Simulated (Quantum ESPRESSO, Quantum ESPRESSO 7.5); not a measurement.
# NbN(001): a series in the number of layers

Aim: how the results for NbN(001) change with the number of layers.

Main program and level: Quantum ESPRESSO 7.5; plane-wave DFT, PBE, GBRV ultrasoft pseudopotentials.

## (1) The starting structure

The structure is cubic, space group Fm-3m (No. 225). The conventional cell has a = 4.420 Å, b = 4.420 Å, c = 4.420 Å, α = 90.00°, β = 90.00°, γ = 90.00°. Nearest to Nb lie 6 N at 2.21 Å. N has 6 Nb at 2.21 Å nearest. Farther neighbours and most contacts between anions are not listed.

Set-up: Symmetric 1×1 slabs with 16 Å of vacuum in the starting cell; the two outer layers of each face relax in a periodic cell and the inner ones are held; a run under open boundaries (ESM, bc1) then gives the work function. Cold smearing of 0.02 Ry, one mesh for all thicknesses. The slabs take the lattice constants of the bulk relaxed by the same program.

Members 5, 6 and 7 took the same steps and show in the table alone.

## (2) Relaxing cell and ions of the reference

The bulk crystal is relaxed in cell and atoms; the members are built on its lattice constants.

Contents of ref.vc.in:

```
&control
  prefix = 'ref.vc'
  outdir = './out'
  pseudo_dir = './pseudo'
  nstep = 40
  forc_conv_thr = 0.0003
  calculation = 'vc-relax'
/
&system
  ibrav = 0
  nat = 4
  ntyp = 2
  ecutwfc = 50
  ecutrho = 250
  occupations = 'smearing'
  smearing = 'mv'
  degauss = 0.02
/
&electrons
  conv_thr = 1e-09
  mixing_beta = 0.4
  electron_maxstep = 120
/
&ions
/
&cell
  press_conv_thr = 0.3
/
ATOMIC_SPECIES
  Nb  92.9064  nb_pbe_v1.uspp.F.UPF
  N   14.0070  n_pbe_v1.2.uspp.F.UPF
CELL_PARAMETERS angstrom
  3.12541197284454 0.00000000000000 0.00000000000000
  0.00000000000000 3.12541197284454 0.00000000000000
  0.00000000000000 0.00000000000000 4.42000000000000
ATOMIC_POSITIONS crystal
  Nb  0.000000000000 0.000000000000 0.000000000000
  N   0.500000000000 0.500000000000 0.000000000000
  Nb  0.500000000000 0.500000000000 0.500000000000
  N   0.000000000000 0.000000000000 0.500000000000
K_POINTS automatic
  13 13 9 0 0 0
```

Started as:

```
OMP_NUM_THREADS=1 mpirun -n 4 pw.x -nk 4 -in ref.vc.in > ref.vc.out
```

The program printed:

```text
Program PWSCF v.7.5 starts
[citation notice left out]

     Parallel version (MPI & OpenMP), running on       4 processor cores
     Number of MPI processes:                 4
     Threads/MPI process:                     1

     MPI processes distributed on     1 nodes
[...]
Current dimensions of program PWSCF are:
     Max number of different atomic species (ntypx) = 10
     Max number of k-points (npk) =  40000
     Max angular momentum in pseudopotentials (lmaxx) =  4
     Found identity + ( -0.5000 -0.5000 -0.5000) symmetry
     This is a supercell, fractional translations are disabled
     Message from routine setup:
     using ibrav=0 with symmetry is DISCOURAGED, use correct ibrav instead

     K-points division:     npool     =       4
     Subspace diagonalization in iterative solution of the eigenvalue problem:
     a serial algorithm will be used

     G-vector sticks info
     --------------------
     sticks:   dense  smooth     PW     G-vecs:    dense   smooth      PW
     Sum         681     553    177                19451    13861    2405

     Using Slab Decomposition

     bravais-lattice index     =            0
     lattice parameter (alat)  =       5.9062  a.u.
     unit-cell volume          =     291.3623 (a.u.)^3
     number of atoms/cell      =            4
     number of atomic types    =            2
     number of electrons       =        36.00
     number of Kohn-Sham states=           22
     kinetic-energy cutoff     =      50.0000  Ry
     charge density cutoff     =     250.0000  Ry
     scf convergence threshold =      1.0E-09
     mixing beta               =       0.4000
     number of iterations used =            8  plain     mixing
     energy convergence thresh.=      1.0E-04
     force convergence thresh. =      3.0E-04
     press convergence thresh. =      3.0E-01
     Exchange-correlation= SLA  PW   PBE  PBE
                           (   1   4   3   4   0   0   0)
     nstep                     =           40

     celldm(1)=   5.906173  celldm(2)=   0.000000  celldm(3)=   0.000000
     celldm(4)=   0.000000  celldm(5)=   0.000000  celldm(6)=   0.000000

     crystal axes: (cart. coord. in units of alat)
               a(1) = (   1.000000   0.000000   0.000000 )
               a(2) = (   0.000000   1.000000   0.000000 )
               a(3) = (   0.000000   0.000000   1.414214 )

     reciprocal axes: (cart. coord. in units 2 pi/alat)
               b(1) = (  1.000000  0.000000  0.000000 )
               b(2) = (  0.000000  1.000000  0.000000 )
               b(3) = (  0.000000  0.000000  0.707107 )

     PseudoPot. # 1 for Nb read from file:
     ./pseudo/nb_pbe_v1.uspp.F.UPF
     Pseudo is Ultrasoft + core correction, Zval = 13.0
     Generated by new atomic code, or converted to UPF format
     Using radial grid of  887 points,  6 beta functions with:
                l(1) =   0
                l(2) =   0
                l(3) =   1
                l(4) =   1
                l(5) =   2
                l(6) =   2
     Q(r) pseudized with  6 coefficients,  rinner =    1.000   1.000   1.000
                                                       1.000   1.000

     PseudoPot. # 2 for N  read from file:
     ./pseudo/n_pbe_v1.2.uspp.F.UPF
     Pseudo is Ultrasoft + core correction, Zval =  5.0
     Generated by new atomic code, or converted to UPF format
     Using radial grid of  729 points,  4 beta functions with:
                l(1) =   0
                l(2) =   0
                l(3) =   1
                l(4) =   1
     Q(r) pseudized with  8 coefficients,  rinner =    0.900   0.900   0.900

     atomic species   valence    mass     pseudopotential
     Nb               13.00    92.90640     Nb( 1.00)
     N                 5.00    14.00700     N ( 1.00)

     16 Sym. Ops., with inversion, found

   Cartesian axes

     site n.     atom                  positions (alat units)
         1        Nb     tau(   1) = (   0.0000000   0.0000000   0.0000000  )
         2        N      tau(   2) = (   0.5000000   0.5000000   0.0000000  )
         3        Nb     tau(   3) = (   0.5000000   0.5000000   0.7071068  )
         4        N      tau(   4) = (   0.0000000   0.0000000   0.7071068  )

     number of k points=   140  Marzari-Vanderbilt smearing, width (Ry)=  0.0200

     Number of k-points >= 100: set verbosity='high' to print them.

     Dense  grid:    19451 G-vectors     FFT dimensions: (  30,  30,  45)

     Smooth grid:    13861 G-vectors     FFT dimensions: (  27,  27,  40)

     Estimated max dynamical RAM per process >      53.93 MB

     Estimated total dynamical RAM >     201.47 MB

     Check: negative core charge=   -0.000003

     Initial potential from superposition of free atoms

     starting charge      35.9945, renormalised to      36.0000
     Starting wfcs are   34 randomized atomic wfcs

     total cpu time spent up to now is        1.7 secs

     per-process dynamical memory:    43.5 Mb

     Self-consistent Calculation

     iteration #  1     ecut=    50.00 Ry     beta= 0.40
     Davidson diagonalization with overlap
     ethr =  1.00E-02,  avg # of iterations =  2.0

     total cpu time spent up to now is        3.6 secs

     total energy              =    -275.86748704 Ry
     estimated scf accuracy    <       1.89989861 Ry

     iteration #  2     ecut=    50.00 Ry     beta= 0.40
[...]
total energy              =    -276.39405399 Ry
     estimated scf accuracy    <       0.30129376 Ry

     iteration #  3     ecut=    50.00 Ry     beta= 0.40
[...]
total energy              =    -276.43220292 Ry
     estimated scf accuracy    <       0.01537722 Ry

     iteration #  4     ecut=    50.00 Ry     beta= 0.40
[...]
total energy              =    -276.43423690 Ry
     estimated scf accuracy    <       0.01887519 Ry

     iteration #  5     ecut=    50.00 Ry     beta= 0.40
[...]
total energy              =    -276.43735203 Ry
     estimated scf accuracy    <       0.00015287 Ry

     iteration #  6     ecut=    50.00 Ry     beta= 0.40
[...]
total energy              =    -276.43749664 Ry
     estimated scf accuracy    <       0.00014997 Ry

     iteration #  7     ecut=    50.00 Ry     beta= 0.40
[...]
total energy              =    -276.43748535 Ry
[...]
Total force =     0.000000     Total SCF correction =     0.000000

     Computing stress (Cartesian axis) and pressure

          total   stress  (Ry/bohr**3)                   (kbar)     P=        1.51
   0.00000971   0.00000000   0.00000000            1.43        0.00        0.00
   0.00000000   0.00000971   0.00000000            0.00        1.43        0.00
   0.00000000   0.00000000   0.00001130            0.00        0.00        1.66

     Energy error            =      1.1E-05 Ry
     Gradient error          =      0.0E+00 Ry/Bohr
     Cell gradient error     =      1.7E+00 kbar

     number of scf cycles    =   2
     number of bfgs steps    =   1

     enthalpy           old  =    -276.4374982760 Ry
     enthalpy           new  =    -276.4375094981 Ry

     CASE: enthalpy          _new < enthalpy          _old

     new trust radius        =       0.0009625531 bohr
     new conv_thr            =            1.0E-11 Ry

     new unit-cell volume =    291.15419 a.u.^3 (    43.14460 Ang^3 )
     density =      8.22971 g/cm^3

CELL_PARAMETERS (angstrom)
   3.122909746   0.000000000   0.000000000
   0.000000000   3.122909746   0.000000000
   0.000000000   0.000000000   4.423923165

ATOMIC_POSITIONS (crystal)
Nb               0.0000000000        0.0000000000        0.0000000000
N                0.5000000000        0.5000000000        0.0000000000
Nb               0.5000000000        0.5000000000        0.5000000000
N                0.0000000000        0.0000000000        0.5000000000

[...]
NEW-OLD atomic charge density approx. for the potential
     New effective cutoffs (rho, wfc):  249.90   50.08

     Check: negative core charge=   -0.000003

     total cpu time spent up to now is       49.1 secs

     per-process dynamical memory:    63.1 Mb

     Self-consistent Calculation

     iteration #  1     ecut=    50.00 Ry     beta= 0.40
     Davidson diagonalization with overlap
     ethr =  1.00E-06,  avg # of iterations =  2.0

     Threshold (ethr) on eigenvalues was too large:
     Diagonalizing with lowered threshold

     Davidson diagonalization with overlap
     ethr =  3.96E-10,  avg # of iterations =  4.2

     total cpu time spent up to now is       54.1 secs

     total energy              =    -276.43751015 Ry
     estimated scf accuracy    <       0.00000010 Ry

[...]
iteration #  7     ecut=    50.00 Ry     beta= 0.40
[...]
End of self-consistent calculation

     Number of k-points >= 100: set verbosity='high' to print the bands.

     the Fermi energy is    20.3439 ev

!    total energy              =    -276.43751016 Ry
     estimated scf accuracy    <          9.1E-13 Ry
     smearing contrib. (-TS)   =       0.00014213 Ry
     internal energy E=F+TS    =    -276.43765229 Ry

     The total energy is F=E-TS. E is the sum of the following terms:
     one-electron contribution =     -12.43150880 Ry
     hartree contribution      =      30.79927468 Ry
     xc contribution           =     -47.84644590 Ry
     ewald contribution        =    -246.95897228 Ry

     convergence has been achieved in   7 iterations

     Forces acting on atoms (cartesian axes, Ry/au):

     atom    1 type  1   force =     0.00000000    0.00000000    0.00000000
     atom    2 type  2   force =     0.00000000    0.00000000    0.00000000
     atom    3 type  1   force =     0.00000000    0.00000000    0.00000000
     atom    4 type  2   force =     0.00000000    0.00000000    0.00000000

     Total force =     0.000000     Total SCF correction =     0.000000

     Computing stress (Cartesian axis) and pressure

          total   stress  (Ry/bohr**3)                   (kbar)     P=       -0.37
  -0.00000151   0.00000000   0.00000000           -0.22        0.00        0.00
   0.00000000  -0.00000151   0.00000000            0.00       -0.22        0.00
   0.00000000   0.00000000  -0.00000446            0.00        0.00       -0.66

     Energy error            =      6.6E-07 Ry
     Gradient error          =      0.0E+00 Ry/Bohr
     Cell gradient error     =      6.6E-01 kbar

     number of scf cycles    =   3
     number of bfgs steps    =   2

     enthalpy           old  =    -276.4375094981 Ry
     enthalpy           new  =    -276.4375101566 Ry

     CASE: enthalpy          _new < enthalpy          _old

     new trust radius        =       0.0003161327 bohr
     new conv_thr            =            1.0E-11 Ry

     new unit-cell volume =    291.11986 a.u.^3 (    43.13951 Ang^3 )
     density =      8.23069 g/cm^3

CELL_PARAMETERS (angstrom)
   3.122870281   0.000000000   0.000000000
   0.000000000   3.122870281   0.000000000
   0.000000000   0.000000000   4.423513352

ATOMIC_POSITIONS (crystal)
Nb               0.0000000000        0.0000000000        0.0000000000
N                0.5000000000        0.5000000000        0.0000000000
Nb               0.5000000000        0.5000000000        0.5000000000
N                0.0000000000        0.0000000000        0.5000000000

[...]
NEW-OLD atomic charge density approx. for the potential
     New effective cutoffs (rho, wfc):  249.91   50.08

     Check: negative core charge=   -0.000003

     total cpu time spent up to now is       67.2 secs

     per-process dynamical memory:    63.1 Mb

[...]
!    total energy              =    -276.43751022 Ry
[...]
Total force =     0.000000     Total SCF correction =     0.000000
[...]
Self-consistent Calculation

     iteration #  1     ecut=    50.00 Ry     beta= 0.40
     Davidson diagonalization with overlap
     c_bands:  1 eigenvalues not converged
     c_bands:  1 eigenvalues not converged
     ethr =  1.00E-06,  avg # of iterations = 13.8

     total cpu time spent up to now is       88.4 secs

     total energy              =    -275.87525864 Ry
     estimated scf accuracy    <       1.89559149 Ry

[...]
iteration # 15     ecut=    50.00 Ry     beta= 0.40
[...]
End of self-consistent calculation

     Number of k-points >= 100: set verbosity='high' to print the bands.

     the Fermi energy is    20.3466 ev

!    total energy              =    -276.43750574 Ry
     estimated scf accuracy    <          3.5E-12 Ry
     smearing contrib. (-TS)   =       0.00014231 Ry
     internal energy E=F+TS    =    -276.43764805 Ry

     The total energy is F=E-TS. E is the sum of the following terms:
     one-electron contribution =     -12.41812561 Ry
     hartree contribution      =      30.79609355 Ry
     xc contribution           =     -47.84692078 Ry
     ewald contribution        =    -246.96869520 Ry

     convergence has been achieved in  15 iterations

     Forces acting on atoms (cartesian axes, Ry/au):

     atom    1 type  1   force =     0.00000000    0.00000000    0.00000000
     atom    2 type  2   force =     0.00000000    0.00000000    0.00000000
     atom    3 type  1   force =     0.00000000    0.00000000    0.00000000
     atom    4 type  2   force =     0.00000000    0.00000000    0.00000000

     Total force =     0.000000     Total SCF correction =     0.000000

     Computing stress (Cartesian axis) and pressure

          total   stress  (Ry/bohr**3)                   (kbar)     P=       -0.01
  -0.00000015   0.00000000   0.00000000           -0.02        0.00        0.00
   0.00000000  -0.00000015   0.00000000            0.00       -0.02        0.00
   0.00000000   0.00000000   0.00000013            0.00        0.00        0.02

[...]
=------------------------------------------------------------------------------=
   JOB DONE.
=------------------------------------------------------------------------------=
```

Wall time 2 min (4 MPI ranks of Arm Neoverse V1, shared host); peak memory 0.36 GiB; 8 min of CPU time.

Little changed from the start: no atom moved by 0.005 Å and no cell edge by 0.1 %.

 The last row is no step: it is a fresh SCF in the final cell with a new plane-wave basis, +0 meV from the row before.

Read from the output:

```
free energy  : -3761.1239 eV
Fermi energy : 20.35 eV
```

(Part 1 of 7 ends here.)

[Logs are printed without paths, hosts, clocks, repeated set-up lines and the standing remarks that a program may print on its own settings, such as how far it seeks lower states.]

[Hosts, paths, dates, database ids (printed as entryN), source tags and the programs' standing remarks are cut or masked in the printed files.]

[Maps of the electrostatic potential energy from the unnamed code leave out the sawtooth potential of an applied field or a dipole correction, so their vacuum need not be flat; planar profiles and work functions include it.]
